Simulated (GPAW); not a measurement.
# AlN (honeycomb monolayer): G0W0 on several meshes in GPAW

Aim: the GW shift of AlN (honeycomb monolayer) against the k mesh.

Main program and level: GPAW 26.7.0; LDA and many-body steps on it, plane waves.

### Step 1. Starting point

The cell holds 2 atoms: 1 Al and 1 N. Cell: a = 3.092 Å, b = 3.092 Å, c = 11.400 Å, α = 90.0°, β = 90.0°, γ = 120.0°. Vacuum lies along c.

Coordinates:

```
Al N
1.0
     3.09182    0.00000    0.00000
    -1.54591    2.67759    0.00000
     0.00000    0.00000   11.40000
Al N
1 1
Direct
  0.33333 0.66667 0.50000
  0.66667 0.33333 0.50000
```

The structure was relaxed with LDA. The runs that relaxed it are not among those shown.

### Step 2. Empty states on the mesh, 12×12×1 mesh, 224 bands

This step: GPAW 26.7.0; DFT, LDA, plane waves, PAW.

The sums over transitions need many empty states on a uniform mesh; this step solves for them.

File run.py:

```python
import json
import numpy as np
from gpaw.mpi import world
from gpaw import GPAW

calc = GPAW('gs.gpw').fixed_density(kpts={'size': (12, 12, 1), 'gamma': True},
    nbands=261,
    convergence={'bands': 224},
    txt='nscf.txt')
calc.write('full.gpw', mode='all')
res = {}
kpts = calc.get_ibz_k_points()
res['kpts'] = kpts
res['eigenvalues'] = [calc.get_eigenvalues(kpt=k) for k in range(len(kpts))]
res['n_electrons'] = calc.get_number_of_electrons()

if world.rank == 0:
    with open('result.json', 'w') as f:
        json.dump(res, f, default=lambda x: x.tolist())
```

On the command line:

```
mpirun -n 4 gpaw python run.py
```

Numbers of over 12 decimals in the logs are rounded to 6 here.

The program printed:

```text
Diagonalizing LCAO Hamiltonian
Converting LCAO to pw mode
convergence criteria:
- Maximum integral of absolute [eigenst]ate change: 4e-08 eV^2 / valence electron
maximum number of iterations: 100

SCF iterations
|iter     |     time |      energy | eigst |  dens |
|iter:   1|  |             | +5.11 |       |
|iter:   2|  |             | +3.93 |       |
|iter:   3|  |             | +2.81 |       |
[...]
|iter:  16|  |             | -6.92 |       |
|iter:  17|  |             | -7.15 |       |
|iter:  18|  |             | -7.45c|       |
SCF steps: 18
  __  _  _
 | _ |_)|_||  |
 |__||  | ||/\| - 26.7.0

Input parameters:
  mode=PW(ecut=600.0),
  convergence={'bands': 224},
  gpts=array([18, 18, 70]),
  kpts=MonkhorstPack(size=(12, 12, 1), gamma=True),
  maxiter=100,
  nbands=261,
  occupations=Occupations(name='fermi-dirac', width=0.001, fixmagmom=False),
  parallel={},
  xc=XC(name='LDA')
# Writing to full.gpw (mode='all')
  [... matrices ...]

timing:  # [seconds]
  Total: 0.077  # ━━━━━━━━━━━━━━━━━━━━━━━━━━━━━━━━━━━━━━━━━━━━━━━━━━━━━━━━━━━
```

It took 2.5 min on 4 MPI ranks of Arm Neoverse V2, shared host; peak memory 1.1 GiB; 9.8 min of CPU time.

This step gave:

```
gap                                                           : 3.003 eV
k of the valence top                                          : 0.3333, 0.3333, 0
k of the conduction bottom                                    : 0, 0, 0
least direct gap                                              : 3.697 eV
k points computed                                             : 19
lowest point of the top converged band, above the valence top : 96.0812 eV
```

On this mesh the gap is 3.003 eV.

### Step 3. 12×12×1

G0W0 replaces the xc potential by the self-energy, built once from these orbitals. Only a window of levels is corrected, while the sums run over the empty bands that the input names.

This step: G0W0 on LDA, plane waves, PAW.

File run.py:

```python
import json
import numpy as np
from gpaw.mpi import world
from gpaw.response.g0w0 import G0W0

gw = G0W0('full.gpw',
    filename='gw',
    kpts=[0, 9],
    bands=(2, 6),
    ecut=60,
    nbands=99,
    truncation='2D',
    integrate_gamma='sphere',
    q0_correction=True,
    frequencies={'type': 'nonlinear', 'domega0': 0.15, 'omega2': 15.0},
    eta=0.1,
    nblocksmax=True)
gw.calculate()
res = {mode: {k: v for k, v in r.items() if k != 'sigma_eskwn'}
       for mode, r in gw.all_results.items()}

if world.rank == 0:
    with open('result.json', 'w') as f:
        json.dump(res, f, default=lambda x: x.tolist())
```

On the command line:

```
mpirun -n 4 gpaw python run.py
```

The program printed:

```text
Using integrator: PointIntegrator
NonLinearFrequencyDescriptor(from 0.000 to 78.187 eV, 166 points)
Nonperiodic BCs:  [False False  True]
Using integrator: PointIntegrator
NonLinearFrequencyDescriptor(from 0.000 to 78.187 eV, 166 points)
Nonperiodic BCs:  [False False  True]
Applying analytical 2D correction to W:
    Evaluating Gamma point contribution to W on a 13x13x1 grid
  ___  _ _ _
 |   || | | |
 | | || | | |
 |__ ||_____|
 |___|

BZ k-points: Symmetries present (total): 12

  [... matrices ...]
144 k-points: 12 x 12 x 1 Monkhorst-Pack grid + [1/24,1/24,0.000000]
19 k-points in the irreducible part of the Brillouin zone
       k-points in crystal coordinates                weights
   0:    -0.00000000   -0.00000000    0.00000000          1/144
   1:     0.08333333   -0.00000000    0.00000000          6/144
   2:     0.16666667   -0.08333333    0.00000000          6/144
   3:     0.16666667   -0.00000000    0.00000000          6/144
   4:     0.25000000   -0.08333333    0.00000000         12/144
   5:     0.25000000   -0.00000000    0.00000000          6/144
   6:     0.33333333   -0.16666667    0.00000000          6/144
   7:     0.33333333   -0.08333333    0.00000000         12/144
   8:     0.33333333   -0.00000000    0.00000000          6/144
   9:     0.33333333    0.33333333    0.00000000          2/144
          ...
  18:     0.50000000    0.50000000    0.00000000          3/144

Distributing spins, k-points and bands (1 x 2 x 4) over 1 process
Number of blocks: 4

Quasi particle states:
k-points (IBZ indices): [0, 9]
Band range: (2, 6)
  [... matrices ...]
Computational parameters:
Plane wave cut-off: 60 eV
Number of bands: 99
Coulomb cutoff: 2D
Broadening: 0.1 eV

fxc modes: GW
Kernel: RPA
Using full-frequency real axis integration
Summing all q:

Calculating screened Coulomb potential
2D Coulomb truncation
NonLinearFrequencyDescriptor(from 0.000 to 78.187 eV, 166 points)
Removing empty qpoint cache files...

Calculating chi0 body with:
    Ground state adapter containing:
    Number of spins: 1
    Number of kpoints: 144
    Number of irreducible kpoints: 19
    Number of completely occupied states: 4
    Number of partially occupied states: 4
    Occupied states memory: 1.38427734375 M / cpu

    Linear response parametrization:
    q_c: [-2.0816681711721685e-17, -2.0816681711721685e-17, 0.0]
    Number of frequency points: 166
    Planewave cutoff: 60.0
    Number of bands: 99
    Number of planewaves: 81
    Broadening (eta): 0.1
    comm.size: 4
    kncomm.size: 1
    blockcomm.size: 4

    Memory estimate of potentially large arrays:
        chi0_wGG: 4.154686 M / cpu
Integrating chi0 body.

Symmetries of q_c:
    Direct symmetries (Uq -> q): 12
    Indirect symmetries (TUq -> q): 12
In total 24 allowed symmetries.

  [... matrices ...]
19 groups of equivalent kpoints. 86.805556% reduction.

Integral kind: spectral function
Integrating chi0 head and wings.

Symmetries of q_c:
    Direct symmetries (Uq -> q): 12
    Indirect symmetries (TUq -> q): 12
In total 24 allowed symmetries.

  [... matrices ...]
19 groups of equivalent kpoints. 86.805556% reduction.

Integral kind: spectral function wings

Calculating chi0 body with:
    Ground state adapter containing:
    Number of spins: 1
    Number of kpoints: 144
    Number of irreducible kpoints: 19
    Number of completely occupied states: 4
    Number of partially occupied states: 4
[... the further q-points ...]

Results:
f:      Occupation numbers
eps:     KS-eigenvalues [eV]
vxc:     KS vxc [eV]
exx:     Exact exchange [eV]
sigma:   Self-energies [eV]
dsigma:  Self-energy derivatives
Z:       Renormalization factors
qp:      QP-energies [eV]

k-point 0 (0): (-0.000, -0.000, 0.000)                GW
band       f     eps     vxc     exx   sigma  dsigma       Z      qp
                                                                   GW
   2   1.000  -3.803 -18.117 -22.237   2.912  -0.282   0.780  -4.745
   3   1.000  -3.803 -18.117 -22.237   2.912  -0.282   0.780  -4.745
   4   0.000  -0.107  -7.770  -4.256  -2.047  -0.167   0.857   1.151
   5   0.000   2.251  -5.544  -2.887  -1.419  -0.146   0.872   3.330

k-point 1 (9): (0.333, 0.333, 0.000)                GW
band       f     eps     vxc     exx   sigma  dsigma       Z      qp
                                                                   GW
   2   1.000  -6.821 -15.399 -20.466   3.200  -0.353   0.739  -8.201
   3   1.000  -3.110 -15.827 -19.540   2.286  -0.284   0.779  -4.222
   4   0.000   2.942  -8.937  -4.078  -2.904  -0.223   0.818   4.541
   5   0.000   5.105 -10.606  -5.198  -3.119  -0.302   0.768   6.864
```

Run time: 2.2 min. Hardware: 4 MPI ranks; peak memory 1.7 GiB; 8.7 min of CPU time.

Numbers from this step:

* G0W0 gap on the points computed: 5.374 eV
* least direct G0W0 gap on the computed points: 5.896 eV
* Z at the valence top: 0.7789
* Z at the conduction bottom: 0.8572
* starting gap on the mesh: 3.003 eV
* k of the valence top: 0.3333, 0.3333, 0
* k of the conduction bottom: 0, 0, 0

The gap on the mesh goes from 3.00 eV to 5.37 eV, a correction of +2.37 eV.

### Step 4. Empty states on the mesh, 9×9×1 mesh, 109 bands

This step: DFT, LDA, plane waves, PAW.

File run.py:

```python
import json
import numpy as np
from gpaw.mpi import world
from gpaw import GPAW

calc = GPAW('gs.gpw').fixed_density(kpts={'size': (9, 9, 1), 'gamma': True},
    nbands=127,
    convergence={'bands': 109},
    txt='nscf.txt')
calc.write('full.gpw', mode='all')
res = {}
kpts = calc.get_ibz_k_points()
res['kpts'] = kpts
res['eigenvalues'] = [calc.get_eigenvalues(kpt=k) for k in range(len(kpts))]
res['n_electrons'] = calc.get_number_of_electrons()

if world.rank == 0:
    with open('result.json', 'w') as f:
        json.dump(res, f, default=lambda x: x.tolist())
```

On the command line:

```
mpirun -n 4 gpaw python run.py
```

The program printed:

```text
Diagonalizing LCAO Hamiltonian
Converting LCAO to pw mode
convergence criteria:
- Maximum integral of absolute [eigenst]ate change: 4e-08 eV^2 / valence electron
maximum number of iterations: 100

SCF iterations
|iter     |     time |      energy | eigst |  dens |
|iter:   1|  |             | +4.72 |       |
|iter:   2|  |             | +3.50 |       |
|iter:   3|  |             | +2.39 |       |
[...]
|iter:  12|  |             | -6.42 |       |
|iter:  13|  |             | -6.97 |       |
|iter:  14|  |             | -7.42c|       |
SCF steps: 14
  __  _  _
 | _ |_)|_||  |
 |__||  | ||/\| - 26.7.0

Input parameters:
  mode=PW(ecut=600.0),
  convergence={'bands': 109},
  gpts=array([18, 18, 70]),
  kpts=MonkhorstPack(size=(9, 9, 1), gamma=True),
  maxiter=100,
  nbands=127,
  occupations=Occupations(name='fermi-dirac', width=0.001, fixmagmom=False),
  parallel={},
  xc=XC(name='LDA')
# Writing to full.gpw (mode='all')
  [... matrices ...]

timing:  # [seconds]
  Total: 0.039  # ━━━━━━━━━━━━━━━━━━━━━━━━━━━━━━━━━━━━━━━━━━━━━━━━━━━━━━━━━━━
```

Run time: 29 s. Hardware: 4 MPI ranks; peak memory 0.84 GiB; 1.9 min of CPU time.

Numbers from this step:

```yaml
gap: 3.003 eV
k_of_the_valence_top: 0.3333, 0.3333, 0
k_of_the_conduction_bottom: 0, 0, 0
least_direct_gap: 3.697 eV
k_points_computed: 12
lowest_point_of_the_top_converged_band_above_the_valence_top: 60.4331 eV
```

On this mesh the gap is 3.003 eV.

### Step 5. 9×9×1

This step: G0W0 on LDA, plane waves, PAW.

File run.py:

```python
import json
import numpy as np
from gpaw.mpi import world
from gpaw.response.g0w0 import G0W0

gw = G0W0('full.gpw',
    filename='gw',
    kpts=[0, 6],
    bands=(2, 6),
    ecut=60,
    nbands=99,
    truncation='2D',
    integrate_gamma='sphere',
    q0_correction=True,
    frequencies={'type': 'nonlinear', 'domega0': 0.15, 'omega2': 15.0},
    eta=0.1,
    nblocksmax=True)
gw.calculate()
res = {mode: {k: v for k, v in r.items() if k != 'sigma_eskwn'}
       for mode, r in gw.all_results.items()}

if world.rank == 0:
    with open('result.json', 'w') as f:
        json.dump(res, f, default=lambda x: x.tolist())
```

On the command line:

```
mpirun -n 4 gpaw python run.py
```

The program printed:

```text
Using integrator: PointIntegrator
NonLinearFrequencyDescriptor(from 0.000 to 78.187 eV, 166 points)
Nonperiodic BCs:  [False False  True]
Using integrator: PointIntegrator
NonLinearFrequencyDescriptor(from 0.000 to 78.187 eV, 166 points)
Nonperiodic BCs:  [False False  True]
Applying analytical 2D correction to W:
    Evaluating Gamma point contribution to W on a 15x15x1 grid
  ___  _ _ _
 |   || | | |
 | | || | | |
 |__ ||_____|
 |___|

BZ k-points: Symmetries present (total): 12

  [... matrices ...]
81 k-points: 9 x 9 x 1 Monkhorst-Pack grid
12 k-points in the irreducible part of the Brillouin zone
       k-points in crystal coordinates                weights
   0:     0.00000000    0.00000000    0.00000000          1/81
   1:     0.11111111    0.00000000    0.00000000          6/81
   2:     0.22222222   -0.11111111    0.00000000          6/81
[...]
9:     0.44444444    0.00000000    0.00000000          6/81
          ...
  11:     0.44444444    0.44444444    0.00000000          6/81

Distributing spins, k-points and bands (1 x 2 x 4) over 1 process
Number of blocks: 4

Quasi particle states:
k-points (IBZ indices): [0, 6]
Band range: (2, 6)
  [... matrices ...]
Computational parameters:
Plane wave cut-off: 60 eV
Number of bands: 99
Coulomb cutoff: 2D
Broadening: 0.1 eV

fxc modes: GW
Kernel: RPA
Using full-frequency real axis integration
Summing all q:

Calculating screened Coulomb potential
2D Coulomb truncation
NonLinearFrequencyDescriptor(from 0.000 to 78.187 eV, 166 points)
Removing empty qpoint cache files...

Calculating chi0 body with:
    Ground state adapter containing:
    Number of spins: 1
    Number of kpoints: 81
    Number of irreducible kpoints: 12
    Number of completely occupied states: 4
[...]
q_c: [0.0, 0.0, 0.0]
    Number of frequency points: 166
    Planewave cutoff: 60.0
    Number of bands: 99
    Number of planewaves: 81
    Broadening (eta): 0.1
    comm.size: 4
    kncomm.size: 1
    blockcomm.size: 4

    Memory estimate of potentially large arrays:
        chi0_wGG: 4.154686 M / cpu
Integrating chi0 body.

Symmetries of q_c:
    Direct symmetries (Uq -> q): 12
    Indirect symmetries (TUq -> q): 12
In total 24 allowed symmetries.

  [... matrices ...]
12 groups of equivalent kpoints. 85.185185% reduction.

Integral kind: spectral function
Integrating chi0 head and wings.

Symmetries of q_c:
    Direct symmetries (Uq -> q): 12
    Indirect symmetries (TUq -> q): 12
In total 24 allowed symmetries.

  [... matrices ...]
12 groups of equivalent kpoints. 85.185185% reduction.

Integral kind: spectral function wings

Calculating chi0 body with:
    Ground state adapter containing:
    Number of spins: 1
    Number of kpoints: 81
    Number of irreducible kpoints: 12
    Number of completely occupied states: 4
    Number of partially occupied states: 4
    Occupied states memory: 1.38427734375 M / cpu

[... the further q-points ...]

Results:
f:      Occupation numbers
eps:     KS-eigenvalues [eV]
vxc:     KS vxc [eV]
exx:     Exact exchange [eV]
sigma:   Self-energies [eV]
dsigma:  Self-energy derivatives
Z:       Renormalization factors
qp:      QP-energies [eV]

k-point 0 (0): (0.000, 0.000, 0.000)                GW
band       f     eps     vxc     exx   sigma  dsigma       Z      qp
                                                                   GW
   2   1.000  -3.803 -18.117 -22.237   2.892  -0.269   0.788  -4.771
   3   1.000  -3.803 -18.117 -22.237   2.892  -0.269   0.788  -4.771
   4   0.000  -0.107  -7.770  -4.254  -2.037  -0.163   0.860   1.164
[...]
k-point 1 (6): (0.333, 0.333, 0.000)                GW
band       f     eps     vxc     exx   sigma  dsigma       Z      qp
                                                                   GW
[...]
4   0.000   2.942  -8.937  -4.078  -2.886  -0.220   0.819   4.559
   5   0.000   5.105 -10.606  -5.198  -3.102  -0.302   0.768   6.877
```

Wall time 50 s (4 MPI ranks); peak memory 1.1 GiB.

This step gave:

| Property | Result |
| --- | --- |
| G0W0 gap on the points computed | 5.411 eV |
| least direct G0W0 gap on the computed points | 5.935 eV |
| Z at the valence top | 0.7845 |
| Z at the conduction bottom | 0.8596 |
| starting gap on the mesh | 3.003 eV |
| k of the valence top | 0.3333, 0.3333, 0 |
| k of the conduction bottom | 0, 0, 0 |

Against G0W0 in GPAW (12×12×1 mesh, 99 bands, screening to 60 eV, full frequency, Hilbert transform), the gap moves by +0.038 eV.

### Step 6. Side by side

Times are wall times on 4 MPI ranks of Arm Neoverse V2, shared host, good to a factor of about two.

```csv
run,mesh,bands,screening cutoff (eV),DFT gap (eV),gap on the mesh (eV),direct (eV),time
12×12×1,12×12×1,99,60,3.003,5.374,5.896,2.2 min
9×9×1,9×9×1,99,60,3.003,5.411,5.935,50 s
```

### Step 7. Summary of results

```yaml
12x12x1: 5.374 eV
9x9x1: 5.411 eV
known_limits: not at the basis limit
```

9×9×1: +0.038 eV against 12×12×1. Bands and cutoff are finite, so the gap is not at the basis limit. The miss can reach some tenths of an eV and take either sign; the mesh is an error of its own. These stock PAW sets were not made for GW. In the G0W0 runs levels were corrected at 2 k points alone, so a gap called «on the mesh» is the least over those, and an edge elsewhere would be missed.

[Paths, hosts, dates, memory and timing lines, banners, echoed tables and standing remarks are left out of the program output.]

[Logs are printed without paths, hosts, clocks, repeated set-up lines and the standing remarks that a program may print on its own settings, such as how far it seeks lower states.]

[Runs of the session that timed out or met a known fault of the program may be left out.]

[Hosts, paths, dates, database ids (printed as entryN), source tags and the programs' standing remarks are cut or masked in the printed files.]
